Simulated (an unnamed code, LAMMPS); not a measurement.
# Glassy 55SiO2-24Al2O3-11BaO-11CaO (mol %) (124 atoms): a short ab initio trajectory, part 2 of 2

Wanted: a short trajectory of glassy 55SiO2-24Al2O3-11BaO-11CaO (mol %) (124 atoms) with its pair distributions.

unnamed code; Kohn-Sham DFT, RPBE, PAW (set soft_2), plane waves.

The cell: 21 Si, 18 Al, 4 Ba, 4 Ca and 77 O. The quench rate of 60 K/ps far exceeds what a furnace or splat quench reaches. The network of bonds at the start is that of the classical potential that made the cell. The Brillouin zone is sampled at Γ only, in a cell whose shortest periodic width is 12 Å. Spin–orbit coupling is left out.

So far. Step 3 (Dynamics at 900 K): Mean square displacement from the first frame to the last: Si 0.076 Å², Al 0.076 Å², Ba 0.14 Å², Ca 0.13 Å², O 0.15 Å².

## 3. Dynamics at 900 K (continued)

Table of mean square displacement by time lag:

```
time lag (fs)  Al (Å²)  Ba (Å²)  Ca (Å²)   O (Å²)  Si (Å²)
          1.0   7.3e-5   1.4e-5   3.4e-5   1.2e-4   7.6e-5
          6.0  0.00253   4.9e-4  0.00119  0.00434  0.00263
          8.0  0.00439   8.7e-4  0.00208  0.00750  0.00451
         13.0   0.0106  0.00230  0.00528   0.0179   0.0105
         18.0   0.0178  0.00439  0.00963   0.0301   0.0170
         23.0   0.0248  0.00714   0.0149   0.0422   0.0226
         26.0   0.0286  0.00909   0.0184   0.0490   0.0253
         31.0   0.0337   0.0128   0.0245   0.0595   0.0289
         36.0   0.0376   0.0171   0.0309   0.0691   0.0318
         39.0   0.0395   0.0200   0.0348   0.0746   0.0333
         44.0   0.0421   0.0252   0.0414   0.0832   0.0355
         49.0   0.0443   0.0309   0.0478   0.0909   0.0376
         54.0   0.0465   0.0371   0.0541   0.0977   0.0396
         56.0   0.0473   0.0397   0.0566    0.100   0.0405
         62.0   0.0497   0.0480   0.0638    0.107   0.0440
```

Over the second half of 124 fs the temperature averages 810 K with swings of 30 K r.m.s. The conserved energy stays within 0.13 meV/atom, peak to peak. From first frame to last O has the largest mean square displacement, 0.15 Å² at the end; the farthest move is 0.84 Å. The run spans 0.12 ps, too short for its means to be equilibrium values.

## 4. Local order late in the run

The g(r) is a mean over the second half.

Density 3.02 g/cm³, 13.37 Å³ an atom.

Mean of 14 frames. Pair distribution functions g(r), in bins of 0.2 Å:

```
r (Å)  total   O-O   O-Si  O-Al  O-Ba  O-Ca  Si-Si
 1.40   0.02  0.00   0.08  0.00  0.00  0.00   0.00
 1.60   2.47  0.00  10.54  1.40  0.00  0.00   0.00
 1.80   1.89  0.00   2.05  8.07  0.00  0.00   0.00
 2.00   0.20  0.00   0.00  1.13  0.00  0.00   0.00
 2.20   0.11  0.00   0.00  0.25  0.00  1.60   0.00
 2.40   0.46  0.59   0.00  0.11  0.67  4.53   0.00
 2.60   1.22  2.60   0.00  0.25  1.66  1.85   0.00
 2.80   1.39  2.83   0.05  0.35  1.89  1.08   0.62
 3.00   1.10  1.42   0.35  0.43  1.44  0.18   3.37
 3.20   0.98  0.96   0.56  0.61  1.09  0.16   2.59
 3.40   0.88  0.79   0.66  0.91  1.48  0.51   0.36
 3.60   0.89  0.65   1.17  1.19  0.93  0.89   0.00
 3.80   1.08  0.63   1.65  1.48  0.92  1.07   0.19
 4.00   1.07  0.50   1.92  1.47  0.56  0.97   0.48
 4.20   1.14  0.65   1.69  1.71  0.48  0.99   1.29
 4.40   1.06  0.85   1.35  1.47  0.89  0.92   1.20
 4.60   0.95  1.02   0.76  1.00  0.96  1.22   0.99
 4.80   0.98  1.31   0.61  0.66  0.96  1.56   1.45
 5.00   1.06  1.52   0.57  0.61  1.70  0.96   1.46
 5.20   1.06  1.38   0.76  0.68  1.13  0.91   1.43
 5.40   1.00  1.21   0.72  0.85  0.95  0.93   0.85
 5.60   0.95  1.00   0.96  0.94  0.69  0.71   1.11
 5.80   0.94  0.80   1.32  1.00  0.55  0.65   0.74
```

## 5. Single point at the last frame

The last frame is solved once more, with the analyses that the dynamics left out.

Contents of input.yaml:

```yaml
crystal:
  lattice:
    - [11.83624, 0.0, 0.0]
    - [0.0, 11.83624, 0.0]
    - [0.0, 0.0, 11.83624]
  atoms:
    - { symbol: Si, position: [0.02798, 0.43344, 0.28169] }
    - { symbol: Si, position: [0.24863, 0.72191, 0.58953] }
    - { symbol: Si, position: [0.08942, 0.9309, 0.54714] }
    - { symbol: Si, position: [0.35597, 0.71438, 0.82348] }
    - { symbol: Si, position: [0.15572, 0.00656, 0.30436] }
    - { symbol: Si, position: [0.17971, 0.77247, 0.23682] }
    - { symbol: Si, position: [0.94522, 0.60691, 0.89845] }
    - { symbol: Si, position: [0.84876, 0.55927, 0.13709] }
    - { symbol: Si, position: [0.92474, 0.44583, 0.69409] }
    - { symbol: Si, position: [0.57974, 0.33383, 0.58842] }
    - { symbol: Si, position: [0.52179, 0.83816, 0.15235] }
    - { symbol: Si, position: [0.84766, 0.82356, 0.80257] }
    - { symbol: Si, position: [0.91809, 0.8012, 0.18771] }
    - { symbol: Si, position: [0.89162, 0.03439, 0.27033] }
    - { symbol: Si, position: [0.46113, 0.86798, 0.53008] }
    - { symbol: Si, position: [0.23427, 0.42634, 0.15131] }
    - { symbol: Si, position: [0.32887, 0.21369, 0.26444] }
    - { symbol: Si, position: [0.50227, 0.4949, 0.37781] }
    - { symbol: Si, position: [0.76466, 0.14453, 0.08167] }
    - { symbol: Si, position: [0.6312, 0.74202, 0.3615] }
    - { symbol: Si, position: [0.2569, 0.94271, 0.8784] }
    - { symbol: Al, position: [0.35648, 0.64871, 0.09941] }
    - { symbol: Al, position: [0.1567, 0.72085, 0.95931] }
    - { symbol: Al, position: [0.71429, 0.1477, 0.66166] }
    - { symbol: Al, position: [0.6498, 0.91822, 0.96991] }
    - { symbol: Al, position: [0.94922, 0.04772, 0.72183] }
    - { symbol: Al, position: [0.23502, 0.56633, 0.39792] }
    - { symbol: Al, position: [0.11622, 0.15854, 0.92726] }
    - { symbol: Al, position: [0.54769, 0.14002, 0.8628] }
    - { symbol: Al, position: [0.53613, 0.97387, 0.703] }
    - { symbol: Al, position: [0.39398, 0.15915, 0.53172] }
    - { symbol: Al, position: [0.33314, 0.28022, 0.98397] }
    [... 86 atom lines left out ...]
    - { symbol: O, position: [0.40736, 0.76388, 0.17832] }
    - { symbol: O, position: [0.86393, 0.35978, 0.78717] }
    - { symbol: O, position: [0.57336, 0.40304, 0.45498] }
    - { symbol: O, position: [0.07943, 0.29699, 0.95919] }
    - { symbol: O, position: [0.96009, 0.86368, 0.07698] }
    - { symbol: O, position: [0.8645, 0.45403, 0.56906] }
kpoints:
  mp_grid: { grid: [1, 1, 1] }
hamiltonian:
  xc: rpbe
scf:
  occupations: { method: fixed }
output:
  forces: true
  stress: true
  populations: intrinsic
  dos:
    method: { smearing: { sigma: 0.15 } }
    de: 0.1
    projected: { site_lists: { Al: [Al], Ba: [Ba], Ca: [Ca], O: [O], Si: [Si] } }
  eigenvalues: true
  write_density: true
  write_potential: true
  volumetric_format: npy
  elf: true
```

The run is started by

```
dft run input.yaml --threads 4 --pin off --max-ram 8192MiB --backend cpu --events-out ev --progress --plain --runs-dir out
```

Numbers of over 12 decimals in the logs are rounded to 6 here.

Output:

```text
[...]
Crystal: 124 atoms, lattice volume = 1658.217 Å³
Basis set: ecut = 420 eV, 32423 PW (Γ), exchange–correlation on 160×160×160 points (8 copies of the dense FFT grid, shifted against one another)
Bands: 464, of which v1, the nominal top of the filled ones, is band 340 counted from 1 (339 counted from 0)
Symmetry: 1 space group operations
[...]
k-points: 1
[...]
SCF iter   1: F=—  HF=-98237.784360 eV  |F-HF|=—  |Δ(HF+E_count)|=         —  Δρ=4.50e-3  dr2=4.08e-1  ethr=1.77e-3  ⟨swp⟩=5.0  Hψ=1757  notcnv=0  defer=122
[...]
SCF iter  10: F=-98237.734690 eV  HF=-98237.734690 eV  |F-HF|=1.89e-8  |Δ(HF+E_count)|=   4.36e-8  Δρ=1.47e-6  dr2=3.74e-8  ethr=1.47e-11  ⟨swp⟩=26.0  Hψ=5138  notcnv=0
SCF 1 converged in 10 iterations: F = -98237.734690 eV  dr2 = 3.74e-8
[...]
SCF converged after 10 iterations
Free energy (F): -98237.734690 eV
[...]
Internal energy: -98237.734690 eV  (E = F + TS)
E sigma→0 (E₀):  -98237.734690 eV
Fermi energy:    4.841374 eV
[...]
--- Forces (eV/Å), atoms counted from 1 ---
  atom   1  Si     1.70050986    -0.26487850    -1.22664927
  atom   2  Si    -2.35118250     0.77783770    -0.54641855
  atom   3  Si    -1.88433115    -0.23657788    -0.65612359
  atom   4  Si     0.25436176     2.67990187    -3.47247446
  atom   5  Si     1.31154040    -0.17696669     0.17900906
  atom   6  Si    -1.74332042    -2.63146088     0.59953454
  atom   7  Si     1.28297449    -1.53742326    -0.74871796
  atom   8  Si    -0.61964416    -0.03269071     0.22511174
  atom   9  Si    -1.44088494    -0.47193561     0.15869117
  atom  10  Si     2.41670977     2.67162376    -0.69631723
  atom  11  Si    -0.27036338    -0.35814506     0.73746346
  atom  12  Si    -2.40666261     0.75465634     2.66351595
  atom  13  Si     1.27913603     1.43281504     0.71996772
  atom  14  Si    -5.29071117     0.51778108     2.43818983
[...]
atom 123  O     -0.41171124    -1.17996467     0.38170471
  atom 124  O      1.16511769     0.87180502     0.74479552
  max |Σ_I F_I| component: 6.20e-5 eV/Å
--- Stress (GPa, compression-positive) ---
        4.337091       0.891955      -0.643800
        0.891957       3.330568       0.484143
       -0.643791       0.484146       1.087419
  P = ⅓ Tr σ = 2.9184 GPa (29.184 kbar)
--- Band table (eV) ---
[...]
--- intrinsic populations: 124 sites ---
  site symbol       q [e]
     0     Si      2.4171
     1     Si      2.2502
     2     Si      2.3530
[...]
123      O      7.1290
  spilling = -0.000000 (of n_electrons = 680.000000)
```

Run time: 37 s. Hardware: 4 threads of Arm Neoverse V2, shared host; peak memory 2.4 GiB.

Read from the output:

| Property | Result |
| --- | --- |
| free energy | -98237.7347 eV |
| free energy per atom | -792.2398 eV/atom |
| SCF cycles | 10 |
| pressure | 2.918 GPa |
| r.m.s. force component | 1.272 eV/Å |
| longest force | 5.848 eV/Å |
| Fermi energy | 4.841 eV |
| gap (highest filled to lowest empty level) | 3.385 eV |

Length of the force by element:

```
element  coordination  atoms  mean length of the force (eV/Å)  spread  least   most
     Al           all     18                             2.43    1.08  0.926   4.52
     Ba           all      4                            0.599   0.266  0.177  0.843
     Ca           all      4                             1.01    0.67  0.266   1.74
      O           all     77                             1.72   0.833  0.301   4.09
     Si           all     21                             2.66    1.36  0.495   5.85
```

Intrinsic-atomic-orbital charges by element:

```
element  coordination  atoms  mean charge (e)  spread  least    most
     Al           all     18             1.32  0.0472   1.19    1.39
     Ba           all      4             1.87  0.0191   1.85    1.90
     Ca           all      4             1.80  0.0148   1.78    1.81
      O           all     77           -0.956  0.0937  -1.25  -0.843
     Si           all     21             1.68  0.0583   1.52    1.75
```

Density of states as counts of states in windows of 1 eV (from the Fermi level), total and the larger projections:

```
from (eV)  to (eV)  total   O p  Si p   O s  Ba p
      -18      -17   42.0   0.5   3.5  32.6   0.1
      -17      -16   25.0   0.2   1.1  20.2   0.1
      -16      -15    3.4   0.1   0.2   2.6   0.0
      -15      -12    0.0   0.0   0.0   0.0   0.0
      -12      -11   15.4   0.4   0.1   0.1  14.6
      -11      -10   10.6   1.7   0.1   0.2   8.1
      -10       -9    6.0   4.0   0.3   0.3   0.0
       -9       -8   14.6   9.9   0.9   0.7   0.0
       -8       -7   15.2  10.8   1.3   0.7   0.0
       -7       -6   34.1  25.6   3.8   0.8   0.0
       -6       -5   44.7  34.4   4.3   1.4   0.1
       -5       -4   54.1  44.3   3.4   1.7   0.1
       -4       -3   77.5  67.5   2.6   1.8   0.2
       -3       -2   91.4  83.6   1.6   1.3   0.2
       -2       -1   84.7  80.0   0.9   0.7   0.2
       -1        0   37.0  35.1   0.4   0.2   0.1
        0        1    0.7   0.7   0.0   0.0   0.0
        1        3    0.0   0.0   0.0   0.0   0.0
        3        4    2.0   0.1   0.1   0.5   0.0
        4        5    9.7   1.3   1.2   1.3   0.0
```

With fixed occupations the program's Fermi level is the highest filled level; weight inside the gap is the broadening of levels at its edges.

Between -26 and -18 eV lie 112 more states.

The levels nearest the highest filled one (over half full), pooled over k-points and spins:

```
level less the highest filled one (eV)  occupation
                                -0.433           2
                                -0.365           2
                                -0.277           2
                                -0.257           2
                                -0.172           2
                                     0           2
                                  3.38           0
                                  4.44           0
                                  4.80           0
                                  4.84           0
                                  4.97           0
                                  5.00           0
```

Electrostatic potential energy in the ab plane at fractional z = 0.146, with atoms of Si and Al and Ca and O within 0.2 Å of it. With pseudopotentials it is smooth inside the atoms' cores, unlike the true potential.

Ten even steps from '0' (-42 eV) to '9' (11 eV), each cell a mean:
```
999999999999999710289999999999999
999999999999999853589999999999999
999999999999998632368999999998888
999999999999998400047999999975457
899988889999855510158999999862026
899987678999422676689999999864347
999984258887656899999999996214788
999997678865668999999999995004899
999999999865567999999999997446899
999999999876678999888999985102689
999999998657899998666885453000489
999999877668999986555651025213689
985357411479999987655774468778899
961015100168999998777899999999999
985357311378999998888999999999999
999998766789999986667899999999999
888888999999999866765799999999999
753468999999987766776789999999998
500037899999852366666325888999998
500037999999963488887213667877898
754578999999988999999767656510388
988889999998888899999998777621489
999999999998877889999999999988999
999999999999888842599999999999999
```
Columns run along a (11.8 Å; values clipped at the 3rd and 97th percentile), rows up along b (11.8 Å). Atoms in or near the plane, at fractional coordinates: Si at (0.85, 0.56), Si at (0.52, 0.84), Si at (0.23, 0.43), Al at (0.56, 0.28), Ca at (0.07, 0.20), O at (0.88, 0.12), O at (0.72, 0.51), O at (0.09, 0.43), O at (0.84, 0.69), O at (0.52, 0.98).

Valence density in the ab plane at fractional z = 0.146, with atoms of Si and Al and Ca and O within 0.2 Å of it. It is the smooth field of the valence electrons, not physical close to the nuclei.

Values in e/Å³, 13 rows by 16 columns, each cell a mean:
```
0.1 0.0 0.1 0.2 0.0 0.0 0.1 1.2 4.4 0.9 0.0 0.0 0.0 0.1 0.1 0.1
0.2 0.0 0.2 0.3 0.1 0.0 0.1 0.3 0.5 0.3 0.1 0.0 0.0 0.1 0.4 0.7
0.2 0.1 0.3 0.4 0.1 0.4 2.0 1.1 0.2 0.3 0.2 0.0 0.1 0.3 0.4 0.5
0.1 0.1 1.4 1.9 0.3 0.4 1.9 0.8 0.1 0.1 0.1 0.0 0.6 3.8 1.4 0.2
0.0 0.0 0.3 0.4 0.2 0.2 0.2 0.1 0.1 0.0 0.0 0.1 0.5 2.6 1.0 0.1
0.0 0.0 0.0 0.1 1.0 1.0 0.2 0.1 0.1 0.1 0.3 1.6 1.0 0.2 0.2 0.1
0.3 1.4 0.7 0.3 0.8 0.6 0.1 0.1 0.2 0.1 0.7 4.0 1.9 0.3 0.2 0.1
0.7 4.7 1.9 0.2 0.2 0.1 0.0 0.1 0.2 0.2 0.1 0.3 0.2 0.0 0.0 0.0
0.1 0.4 0.2 0.2 0.2 0.1 0.1 0.1 0.2 0.1 0.1 0.0 0.0 0.0 0.0 0.0
0.9 1.9 0.3 0.1 0.1 0.1 0.7 1.1 0.2 0.2 0.8 0.5 0.1 0.0 0.0 0.0
2.2 4.5 0.8 0.1 0.1 0.2 1.4 2.1 0.3 0.5 3.3 2.2 0.3 0.8 1.2 0.2
0.2 0.4 0.1 0.1 0.1 0.1 0.2 0.2 0.1 0.1 0.4 0.4 0.3 2.5 4.1 0.4
0.1 0.1 0.0 0.0 0.0 0.0 0.1 0.7 2.1 0.4 0.0 0.1 0.1 0.3 0.4 0.1
```
Columns run along a (11.8 Å), rows up along b (11.8 Å). Atoms in or near the plane, at fractional coordinates: Si at (0.85, 0.56), Si at (0.52, 0.84), Si at (0.23, 0.43), Al at (0.56, 0.28), Ca at (0.07, 0.20), O at (0.88, 0.12), O at (0.72, 0.51), O at (0.09, 0.43), O at (0.84, 0.69), O at (0.52, 0.98).

Mean intrinsic-atomic-orbital charges: Al +1.32, Ba +1.87, Ca +1.80, O -0.96, Si +1.68 e.

A closer look about Si14, which bears the longest force: 10 atoms, nearest first, numbered in the order of the input, with positions taken from that point.

```
atom      x      y      z  distance (Å)  bonds  intrinsic-atomic-orbital charge (e)     Fx     Fy  Fz (eV/Å)
Si14   0.00   0.00   0.00          0.00      4                                 1.64  -5.29   0.52       2.44
 O74   1.56   0.05   0.20          1.58      3                                -0.93   2.84   1.10      -0.49
 O50  -0.15   1.02  -1.35          1.70      3                                -0.94   0.55  -0.44       1.23
 O62  -0.93   0.64   1.28          1.71      3                                -1.13   1.76  -0.81      -1.90
 O75  -0.53  -1.62  -0.10          1.71      2                                -0.88   0.64   0.69      -0.47
Si13   0.31  -2.76  -0.98          2.94      4                                 1.73   1.28   1.43       0.72
Si19  -1.50   1.30  -2.23          2.99      4                                 1.70   0.16   0.18      -0.43
O123   0.81  -2.02  -2.29          3.16      2                                -0.94  -0.41  -1.18       0.38
 Si5   3.13  -0.33   0.40          3.17      4                                 1.74   1.31  -0.18       0.18
 O76   0.93  -1.64   2.57          3.19      3                                -1.18   0.01  -0.03       0.91
```

The column of bonds counts only the pairs O-Si within 2.16 Å, O-Al within 2.38 Å, O-Ba within 3.29 Å, O-Ca within 2.98 Å; other neighbours, such as metal atoms beside each other in a compound, aren't counted, and periodic images can show an atom twice.

## 6. What came out

```
mean temperature, second half                                : 810 K
temperature swing, second half                               : 29.51 K
mean pressure, second half                                   : 5.919 GPa
slope of the conserved energy against time, by least squares : -0.0001 meV/atom/ps
free energy per atom                                         : -792.2398 eV/atom
pressure                                                     : 2.918 GPa
r.m.s. force component                                       : 1.272 eV/Å
gap (highest filled to lowest empty level)             : 3.385 eV
wall time of the 2 DFT runs                                  : 26 min
```

In words: Over the second half of 124 fs the temperature averages 810 K with swings of 30 K r.m.s. The conserved energy stays within 0.13 meV/atom, peak to peak. The run spans 0.12 ps, too short for its means to be equilibrium values. Filled and empty levels are parted by 3.38 eV (at Γ alone); a semilocal functional tends to put such gaps too low. In a disordered cell it changes from sample to sample, and tail or defect levels can set it.

Caveats: The stress is far from hydrostatic: its diagonal is 4.3, 3.3, 1.1 GPa, compression counted positive. The pressure of 2.9 GPa is that of one thermal frame at a volume set beforehand, without the kinetic term.

[Logs are printed without paths, hosts, clocks, repeated set-up lines and the standing remarks that a program may print on its own settings, such as how far it seeks lower states.]

[Hosts, paths, dates, database ids (printed as entryN), source tags and the programs' standing remarks are cut or masked in the printed files.]
